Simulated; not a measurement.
# W(110) / 4.5 Å / 2 layers Ta(110) / 5.5 Å / W(110): current against voltage, part 2 of 2

How does W(110) / 4.5 Å / 2 layers Ta(110) / 5.5 Å / W(110) conduct as the bias rises, and where does the voltage fall?

unnamed code; plane-wave DFT, PBE, PAW files; density and current solved under bias between two reservoirs (Landauer), atoms on ideal sites.

So far. Step 2 (With a voltage probe of 25 meV): The biased cycles converged, and the potential of a lead differs from one period to the next by at most 44 meV, within some hundredths of an eV as wanted.

## 3. Coherent transport alone

The probe is taken away, which leaves coherent transport: elastic scattering and the film's resonances stay, the loss of phase and energy in the film goes, and states bound in the film are filled by rule, by the side they lie on.

input.yaml reads:

```yaml
crystal:
  lattice:
    - [1.5824, -2.2378515411, 0.0]
    - [1.5824, 2.2378515411, 0.0]
    - [0.0, 0.0, 71.3000205846]
  atoms:
    - { symbol: W, position: [0.0, 0.0, 0.0981766897] }
    - { symbol: W, position: [0.5, 0.5, 0.1295630978] }
    - { symbol: W, position: [0.0, 0.0, 0.1609495059] }
    - { symbol: W, position: [0.5, 0.5, 0.1923359139] }
    - { symbol: W, position: [0.0, 0.0, 0.223722322] }
    - { symbol: W, position: [0.5, 0.5, 0.2551087301] }
    - { symbol: W, position: [0.0, 0.0, 0.2864951381] }
    - { symbol: W, position: [0.5, 0.5, 0.3178815462] }
    - { symbol: W, position: [0.0, 0.0, 0.3492679543] }
    - { symbol: W, position: [0.5, 0.5, 0.3806543623] }
    - { symbol: W, position: [0.0, 0.0, 0.4120407704] }
    - { symbol: Ta, position: [0.5, 0.5, 0.4751543567] }
    - { symbol: Ta, position: [0.0, 0.0, 0.5108204019] }
    - { symbol: W, position: [0.0, 0.0, 0.5879592296] }
    - { symbol: W, position: [0.5, 0.5, 0.6193456377] }
    - { symbol: W, position: [0.0, 0.0, 0.6507320457] }
    - { symbol: W, position: [0.5, 0.5, 0.6821184538] }
    - { symbol: W, position: [0.0, 0.0, 0.7135048619] }
    - { symbol: W, position: [0.5, 0.5, 0.7448912699] }
    - { symbol: W, position: [0.0, 0.0, 0.776277678] }
    - { symbol: W, position: [0.5, 0.5, 0.8076640861] }
    - { symbol: W, position: [0.0, 0.0, 0.8390504941] }
    - { symbol: W, position: [0.5, 0.5, 0.8704369022] }
    - { symbol: W, position: [0.0, 0.0, 0.9018233103] }
kpoints:
  mp_grid: { grid: [7, 7, 1] }
hamiltonian:
  xc: pbe
scf:
  occupations: { method: fermi_dirac, width: 0.1 }
  max_iter: 80
output:
  current_voltage:
    leads: [[4, 6], [17, 19]]
    bias: [0.5]
    kmesh: [14, 14]
    de: 0.036
    electrode_ends: [10, 13]
  write_potential: true
  write_density: true
  volumetric_format: npy
```

Launch:

```console
dft run input.yaml --threads 4 --pin off --max-ram 15360MiB --backend cpu --events-out ev --progress --plain --runs-dir out
```

Numbers of over 12 decimals in the logs are rounded to 6 here.

What it wrote:

```text
[...]
Crystal: 24 atoms, lattice volume = 504.972 Å³
Basis set: ecut = 420 eV, 10021 PW (Γ)
Bands: 201, of which v1, the nominal top of the filled ones, is band 167 counted from 1 (166 counted from 0)
Symmetry: 4 space group operations
[...]
k-points: 16 of 49
[...]
SCF iter   1: F=—  HF=-248322.809434 eV  |F-HF|=—  |Δ(HF+E_count)|=         —  Δρ=9.01e-3  dr2=8.51e1  ethr=1.77e-3  ⟨swp⟩=7.3  Hψ=14319  notcnv=0
[...]
SCF iter   9: F=-248322.525723 eV  HF=-248322.525723 eV  |F-HF|=2.97e-9  |Δ(HF+E_count)|=   3.87e-9  Δρ=9.85e-7  dr2=9.38e-9  ethr=2.99e-11  ⟨swp⟩=10.9  Hψ=9551  notcnv=0
SCF 1 converged in 9 iterations: F = -248322.525723 eV  dr2 = 9.38e-9
[...]
bias +0 V, iteration  1: dr2 1.11e-2 eV, mean Fermi level 15.9190 eV
bias +0 V, iteration  2: dr2 6.30e-4 eV, mean Fermi level 15.9207 eV
bias +0 V, iteration  3: dr2 1.23e-4 eV, mean Fermi level 15.9208 eV
bias +0 V, iteration  4: dr2 2.97e-6 eV, mean Fermi level 15.9210 eV
bias +0 V, iteration  5: dr2 3.23e-7 eV, mean Fermi level 15.9211 eV
bias +0 V, iteration  6: dr2 2.95e-8 eV, mean Fermi level 15.9212 eV
bias +0.5 V, iteration  1: dr2 3.20e2 eV, mean Fermi level 15.8978 eV
bias +0.5 V, iteration  2: dr2 3.55e1 eV, mean Fermi level 15.9190 eV
bias +0.5 V, iteration  3: dr2 3.22e0 eV, mean Fermi level 15.9219 eV
bias +0.5 V, iteration  4: dr2 3.01e-2 eV, mean Fermi level 15.9218 eV
bias +0.5 V, iteration  5: dr2 4.49e-3 eV, mean Fermi level 15.9225 eV
bias +0.5 V, iteration  6: dr2 1.25e-4 eV, mean Fermi level 15.9225 eV
bias +0.5 V, iteration  7: dr2 3.49e-5 eV, mean Fermi level 15.9225 eV
bias +0.5 V, iteration  8: dr2 9.86e-5 eV, mean Fermi level 15.9226 eV
bias +0.5 V, iteration  9: dr2 6.16e-6 eV, mean Fermi level 15.9226 eV
bias +0.5 V, iteration 10: dr2 3.57e-6 eV, mean Fermi level 15.9226 eV
bias +0.5 V, iteration 11: dr2 3.65e-7 eV, mean Fermi level 15.9226 eV
bias +0.5 V, iteration 12: dr2 3.43e-9 eV, mean Fermi level 15.9226 eV
transmission: 297 of 2964 steps passed
transmission: 593 of 2964 steps passed
[...]
transmission: 2964 of 2964 steps passed
[...]
SCF converged after 9 iterations
Free energy (F): -248322.525723 eV
[...]
Internal energy: -248321.990642 eV  (E = F + TS)
E sigma→0 (E₀):  -248322.258183 eV
Entropy (-TS):   -0.535081 eV (-22.295 meV/atom)
Fermi energy:    15.918282 eV
[...]
--- Band table (eV; the first three rows and the last of 16) ---
  k-point 0: bands = [... 163 lower, 14.9869, 14.9889, 15.1610, 15.2857, 15.3516, 15.4264, 15.4292, 15.5779, ... 30 higher]
  k-point 1: bands = [... 163 lower, 15.1074, 15.1572, 15.1954, 15.2006, 15.2821, 15.4542, 15.4601, 15.5761, ... 30 higher]
  k-point 2: bands = [... 163 lower, 14.5924, 14.5928, 14.7923, 15.3373, 15.5621, 16.9888, 17.0264, 17.0495, ... 30 higher]
  k-point 15: bands = [... 163 lower, 16.6108, 16.6251, 16.7837, 16.7867, 16.8887, 16.8992, 17.2801, 17.2841, ... 30 higher]
--- Current–voltage curve ---
[...]
electrodes : end at 29.38 and 41.92 Å
  density    : 355 bands, filled at a thermal energy of 1.000e-1 eV; current at 300 K
[...]
At 0 V the conductance is 5.4321e-6 S, 7.6699e13 S/m².
  At 0.5 V, more electrons lie in bound states, which couple to no lead and are filled by their side, than have moved since 0 V: before a thin film that holds them the field can be low. See output.current_voltage.electrode_ends.
```

Wall time 11 min (4 threads of Arm Neoverse V2, shared host); peak memory 5 GiB.

Numbers from this step:

```
conductance at 0 V                        : 7.67e13 S/m²
conductance at 0 V per cell               : 0.07011 G₀
current at 0.5 V                          : 2.03e-6 A
voltage drop at 0.5 V                     : 0.4680 V
I/V at the lowest positive bias, per cell : 0.05237 G₀
```

Cell area 7.082 Å². Current through one cell, I against bias:

```csv
bias (V),"current through one cell, I (μA)"
0.000,0
0.500,2.03
```

Curves for up to five of the biases; the window between the two Fermi levels is ±V/2. The transmission per spin, zone mean by energy, zero at the mean Fermi level; read off at these points:

| energy (eV) | 0 V | 0.5 V |
| --- | --- | --- |
| -0.540 | - | 0.0442 |
| -0.504 | - | 0.0416 |
| -0.432 | - | 0.0301 |
| -0.396 | - | 0.0294 |
| -0.324 | - | 0.0267 |
| -0.288 | 0.0884 | 0.0412 |
| -0.216 | 0.0742 | 0.0645 |
| -0.180 | 0.0735 | 0.0701 |
| -0.144 | 0.0678 | 0.0677 |
| -0.072 | 0.0618 | 0.0600 |
| -0.036 | 0.0648 | 0.0578 |
| 0.000 | 0.0768 | 0.0680 |
| 0.036 | 0.0729 | 0.0672 |
| 0.072 | 0.0614 | 0.0450 |
| 0.144 | 0.0647 | 0.0324 |
| 0.180 | 0.0663 | 0.0315 |
| 0.216 | 0.0545 | 0.0336 |
| 0.288 | 0.0523 | 0.0386 |
| 0.324 | - | 0.0454 |
| 0.396 | - | 0.0494 |
| 0.432 | - | 0.0464 |
| 0.504 | - | 0.0333 |
| 0.540 | - | 0.0367 |

Open channels of the leads at 0 V, zone mean against energy, zero at the Fermi level:

| energy (eV) | channels left | channels right |
| --- | --- | --- |
| -0.288 | 0.816 | 0.816 |
| -0.252 | 0.816 | 0.816 |
| -0.216 | 0.806 | 0.806 |
| -0.180 | 0.816 | 0.816 |
| -0.144 | 0.827 | 0.827 |
| -0.108 | 0.827 | 0.827 |
| -0.072 | 0.806 | 0.806 |
| -0.036 | 0.816 | 0.816 |
| 0.000 | 0.857 | 0.878 |
| 0.036 | 0.918 | 0.918 |
| 0.072 | 0.918 | 0.918 |
| 0.108 | 0.949 | 0.944 |
| 0.144 | 1.05 | 1.05 |
| 0.180 | 1.05 | 1.05 |
| 0.216 | 0.969 | 0.969 |
| 0.252 | 0.908 | 0.908 |
| 0.288 | 0.908 | 0.908 |

The Hartree potential energy less that at 0 V, planar mean, 0.5 V by z:

z (Å), Hartree potential energy less that at 0 V, planar mean, 0.5 V (eV) and a bar from the least value:
```
      0.0      0.000 ###############
      2.5      0.125 ######################
      5.0      0.239 #############################
      7.5      0.251 ##############################
     10.0      0.252 ##############################
     12.5      0.250 ##############################
     15.0      0.246 ##############################
     17.5      0.241 #############################
     20.0      0.238 #############################
     22.5      0.231 #############################
     25.0      0.231 #############################
     27.5      0.208 ###########################
     30.0      0.199 ###########################
     32.5      0.098 #####################
     35.0      0.040 #################
     37.5      0.001 ###############
     40.0     -0.160 #####
     42.5     -0.225 #
     45.0     -0.228 #
     47.5     -0.232 #
     50.0     -0.233 #
     52.5     -0.235 #
     55.0     -0.242 
     57.5     -0.247 
     60.0     -0.248 
     62.5     -0.249 
     65.0     -0.249 
     67.5     -0.187 ####
     70.0     -0.064 ###########
```

The conductance at 0 V is 7.7e13 S/m², 0.42 % under the 7.7e13 S/m² of the last finished run.

## 4. Results

| Property | Result |
| --- | --- |
| conductance at 0 V, with the probe | 7.7e13 S/m² |
| current density at 0.5 V, with the probe | 3.29e13 A/m² |
| voltage drop at 0.5 V, with the probe | 0.464 V |

**Reading.** With the voltage probe the junction passes 3.3e13 A/m² at 0.5 V and has a conductance of 7.7e13 S/m² at 0 V. With 0.070 G0 per surface cell the junction lies between tunnelling and contact. 92.9 % of the bias falls between the cuts in the two leads at 0.5 V, the rest at the reservoirs. On every other k-point the current with the probe differs by up to 51 % (at 0.5 V), so these currents give the order of magnitude alone. On every other k-point the current without the probe differs by up to 52 % (at 0.5 V), so these currents give the order of magnitude alone. With the voltage probe the current at 0.5 V is 1.15 times that of coherent transport alone, a difference no larger than the currents' own change on the half mesh. Spin-orbit coupling is left out, which matters for Ta and W. Ta(110) is compressed by 4.2 % in plane to fit W(110), at its own atomic volume.

[Logs are printed without paths, hosts, clocks, repeated set-up lines and the standing remarks that a program may print on its own settings, such as how far it seeks lower states.]

[Hosts, paths, dates, database ids (printed as entryN), source tags and the programs' standing remarks are cut or masked in the printed files.]
